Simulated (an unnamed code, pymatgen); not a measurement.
# Powder patterns of ScAlNi₃ with pymatgen

Wanted: positions, intensities and indices of the lines of ScAlNi3. The structure is made up (other elements in a known structure type) and was relaxed with DFT (PBEsol) in that symmetry; it need not be stable.

Library: pymatgen 2026.9.24; kinematic powder X-ray diffraction, neutral independent atoms without anomalous dispersion, Lorentz-polarisation factor of an unpolarised beam without monochromator. For the neutron runs: kinematic powder neutron diffraction, constant wavelength, bound coherent scattering lengths of natural elements, Lorentz factor 1/(sin² θ cos θ), nuclear scattering alone.

## Run 1: Cu Kα (mean) X-rays, λ = 1.54184 Å

Contents of sample.cif:

```cif
data_sample
_cell_length_a 4.23476
_cell_length_b 4.23476
_cell_length_c 4.23476
_cell_angle_alpha 90.0000
_cell_angle_beta 90.0000
_cell_angle_gamma 90.0000
_space_group_name_H-M_alt 'Pm-3m'
_space_group_IT_number 221
loop_
_space_group_symop_operation_xyz
  'x,y,z'
  '-x,-y,-z'
  '-y,x,z'
  'y,-x,-z'
  '-x,-y,z'
  'x,y,-z'
  'y,-x,z'
  '-y,x,-z'
  'x,-y,-z'
  '-x,y,z'
  '-y,-x,-z'
  'y,x,z'
  '-x,y,-z'
  'x,-y,z'
  'y,x,-z'
  '-y,-x,z'
  'z,x,y'
  '-z,-x,-y'
  'z,-y,x'
  '-z,y,-x'
  'z,-x,-y'
  '-z,x,y'
  'z,y,-x'
  '-z,-y,x'
  '-z,x,-y'
  'z,-x,y'
  '-z,-y,-x'
  'z,y,x'
  '-z,-x,y'
  'z,x,-y'
  '-z,y,x'
  'z,-y,-x'
  'y,z,x'
  '-y,-z,-x'
  'x,z,-y'
  '-x,-z,y'
  '-y,z,-x'
  'y,-z,x'
  '-x,z,y'
  'x,-z,-y'
  '-y,-z,x'
  'y,z,-x'
  '-x,-z,-y'
  'x,z,y'
  'y,-z,-x'
  '-y,z,x'
  'x,-z,y'
  '-x,z,-y'
loop_
_atom_site_label
_atom_site_type_symbol
_atom_site_fract_x
_atom_site_fract_y
_atom_site_fract_z
_atom_site_occupancy
  Ni1 Ni 0.500000 0.500000 0.000000 1
  Sc1 Sc 0.000000 0.000000 0.000000 1
  Al1 Al 0.500000 0.500000 0.500000 1
```

File run.py:

```python
from pymatgen.analysis.diffraction.xrd import XRDCalculator
from pymatgen.core import Structure

s = Structure.from_file("sample.cif")
print(s.composition.formula, "|", len(s), "sites | density %.3f g/cm^3" % s.density)
calc = XRDCalculator(wavelength="CuKa")
pat = calc.get_pattern(s, two_theta_range=(10, 80))
print("two_theta,d_spacing,intensity,reflections")
for tt, d, i, hkls in zip(pat.x, pat.d_hkls, pat.y, pat.hkls):
    if i < 2:
        continue
    print(f"{tt:.3f},{d:.4f},{i:.2f}," + " ".join("(" + " ".join(map(str, h["hkl"])) + ")x%d" % h["multiplicity"] for h in hkls))
```

```console
$ python run.py
```

```text
Sc1 Al1 Ni3 | 5 sites | density 5.423 g/cm^3
two_theta,d_spacing,intensity,reflections
20.978,4.2348,15.88,(1 0 0)x6
36.759,2.4449,100.00,(1 1 1)x8
42.703,2.1174,75.64,(2 0 0)x6
48.041,1.8938,7.01,(2 1 0)x24
61.982,1.4972,46.19,(2 2 0)x12
66.205,1.4116,3.28,(2 2 1)x24 (3 0 0)x6
74.282,1.2768,32.17,(3 1 1)x24
78.192,1.2225,14.87,(2 2 2)x8
```

Run time: 1.2 s on 4 threads of Arm Neoverse V2 (shared host), peak memory 0.16 GiB.

8 lines are printed; the strongest is 111 at 36.76° (d = 2.445 Å).

## Run 2: neutrons of λ = 1.1545 Å

run.py:

```python
from pymatgen.analysis.diffraction.neutron import NDCalculator
from pymatgen.core import Lattice, Structure

s = Structure.from_spacegroup(
    "Pm-3m", Lattice.cubic(4.23476),
    ["Ni", "Sc", "Al"],
    [[0.5, 0.5, 0],
     [0, 0, 0],
     [0.5, 0.5, 0.5]], tol=1e-3)
print(s.composition.formula, "|", len(s), "sites | density %.3f g/cm^3" % s.density)
calc = NDCalculator(wavelength=1.1545, debye_waller_factors={"Ni": 0.39, "Sc": 0.32, "Al": 0.46})
pat = calc.get_pattern(s, two_theta_range=(1, 80))
rows = sorted(zip(pat.y, pat.x, pat.d_hkls, pat.hkls), key=lambda r: -r[0])[:25]
print("the strongest lines\n     I   2theta       d  hkl")
for i, tt, d, hkls in rows:
    print("%6.1f %8.3f %7.4f  " % (i, tt, d) + " ".join("(" + " ".join(map(str, h["hkl"])) + ")x%d" % h["multiplicity"] for h in hkls))
```

```console
$ python run.py
```

```text
Sc1 Al1 Ni3 | 5 sites | density 5.423 g/cm^3
the strongest lines
     I   2theta       d  hkl
 100.0   27.313  2.4449  (1 1 1)x8
  82.2   53.757  1.2768  (3 1 1)x24
  77.3   31.641  2.1174  (2 0 0)x6
  77.3   45.356  1.4972  (2 2 0)x12
  63.5   75.122  0.9469  (4 2 0)x24
  48.7   72.907  0.9715  (3 3 1)x24
  34.5   56.354  1.2225  (2 2 2)x8
  19.6   66.083  1.0587  (4 0 0)x6
   4.2   22.230  2.9944  (1 1 0)x12
   2.9   39.011  1.7288  (2 1 1)x24
   2.5   61.332  1.1318  (3 2 1)x48
   1.7   51.069  1.3391  (3 1 0)x24
   1.5   70.666  0.9981  (4 1 1)x24 (3 3 0)x12
   0.8   79.488  0.9029  (3 3 2)x24
   0.3   15.669  4.2348  (1 0 0)x6
   0.2   35.493  1.8938  (2 1 0)x24
   0.1   48.276  1.4116  (3 0 0)x6 (2 2 1)x24
   0.1   68.393  1.0271  (4 1 0)x24 (3 2 2)x24
   0.1   77.315  0.9241  (4 2 1)x48
   0.1   58.876  1.1745  (3 2 0)x24
```

Run time: 1.1 s on 4 threads of Arm Neoverse V2 (shared host), peak memory 0.16 GiB.

20 lines are printed; the strongest is 111 at 27.31° (d = 2.445 Å).

## Run 3

Contents of run.py:

```python
from pymatgen.analysis.diffraction.xrd import XRDCalculator
from pymatgen.core import Structure

s = Structure.from_file("sample.cif")
print(s.composition.formula, "|", len(s), "sites | density %.3f g/cm^3" % s.density)
calc = XRDCalculator(wavelength="MoKa1", symprec=1.5)
pat = calc.get_pattern(s, two_theta_range=(1, 45))
print("2theta      d       I   hkl x multiplicity")
for tt, d, i, hkls in zip(pat.x, pat.d_hkls, pat.y, pat.hkls):
    if i >= 0.1:
        print("%7.3f %7.4f %7.2f  " % (tt, d, i) + " ".join("(" + " ".join(map(str, h["hkl"])) + ")x%d" % h["multiplicity"] for h in hkls))
```

```console
$ python run.py
```

```text
Sc1 Al1 Ni3 | 5 sites | density 5.423 g/cm^3
2theta      d       I   hkl x multiplicity
  9.608  4.2348   14.74  (1 0 0)x6
 13.604  2.9944    0.28  (1 1 0)x12
 16.681  2.4449  100.00  (1 1 1)x8
 19.284  2.1174   78.32  (2 0 0)x6
 21.586  1.8938    7.50  (2 1 0)x24
 27.404  1.4972   53.30  (2 2 0)x12
 29.102  1.4116    3.84  (3 0 0)x6 (2 2 1)x24
 32.253  1.2768   38.07  (3 1 1)x24
 33.729  1.2225   17.48  (2 2 2)x8
 35.150  1.1745    1.63  (3 2 0)x24
 39.144  1.0587    7.52  (4 0 0)x6
 40.400  1.0271    1.91  (4 1 0)x24 (3 2 2)x24
 42.821  0.9715   13.09  (3 3 1)x24
 43.990  0.9469   18.89  (4 2 0)x24
```

Run time: 1.1 s on 4 threads of Arm Neoverse V2, on a shared host, peak memory 0.17 GiB.

The tolerance is unsoundly loose, but the program finds the same group here.

**Reading.** The cell of run 1 is cubic, Pm-3m. In the true structure no condition holds for general hkl: the lattice is primitive. The space group sets no further condition on zones or rows. Absences alone leave P23, Pm-3, P432, P-43m and Pm-3m; intensities must choose among them.

[Logs are printed without paths, hosts, clocks, repeated set-up lines and the standing remarks that a program may print on its own settings, such as how far it seeks lower states.]

[A formula made up here can match a known compound.]
